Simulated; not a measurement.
```xyz
28
Lattice="2.884 0.000 0.000 0.000 2.884 0.000 0.000 0.000 72.059" Properties=species:S:1:pos:R:3 subject="Au(100) + 4 layers Ag(100) / 5.0 Å vacuum / Au(100) under bias" method="plane-wave DFT, PBE, PAW files; density and current solved under bias between two reservoirs (Landauer), atoms on ideal sites (and 1 further level or step)" program="unnamed code" settings_of_one_run="cutoff 420 eV, 7×7×1 k-mesh, Fermi-Dirac occupations, smearing width 0.1 eV, lead face Au(100), overlayer Ag(100), overlayer layers 4, gap 5 A, plane to plane" cost="1 run, 20 min in all on 4 threads of Arm Neoverse V1, shared host (the runs of this entry)" notes="The program’s warnings: xc potential rough in thin density. On every other k-point the current differs by up to 2.8 % (at -1 V), a sign, though no proof, that the mesh serves. Spin-orbit coupling is left out, which matters for Au." conductance_at_0_v="4.3e13 S/m²" current_density_at_minus_1_v="-4.37e13 A/m²" current_density_at_minus_0p5_v="-2.14e13 A/m²" current_density_at_0p5_v="2.14e13 A/m²" current_density_at_1_v="4.30e13 A/m²" voltage_drop_at_1_v="0.958 V"
Au    0.000    0.000    7.000
Au    1.442    1.442    9.039
Au    0.000    0.000   11.078
Au    1.442    1.442   13.117
Au    0.000    0.000   15.156
Au    1.442    1.442   17.196
Au    0.000    0.000   19.235
Au    1.442    1.442   21.274
Au    0.000    0.000   23.313
Au    1.442    1.442   25.352
Au    0.000    0.000   27.391
Au    1.442    1.442   29.430
Ag    0.000    0.000   31.475
Ag    1.442    1.442   33.527
Ag    0.000    0.000   35.578
Ag    1.442    1.442   37.629
Au    1.442    1.442   42.629
Au    0.000    0.000   44.668
Au    1.442    1.442   46.707
Au    0.000    0.000   48.746
Au    1.442    1.442   50.785
Au    0.000    0.000   52.824
Au    1.442    1.442   54.863
Au    0.000    0.000   56.903
Au    1.442    1.442   58.942
Au    0.000    0.000   60.981
Au    1.442    1.442   63.020
Au    0.000    0.000   65.059
```

[Logs are printed without paths, hosts, clocks, repeated set-up lines and the standing remarks that a program may print on its own settings, such as how far it seeks lower states.]

[Hosts, paths, dates, database ids (printed as entryN), source tags and the programs' standing remarks are cut or masked in the printed files.]
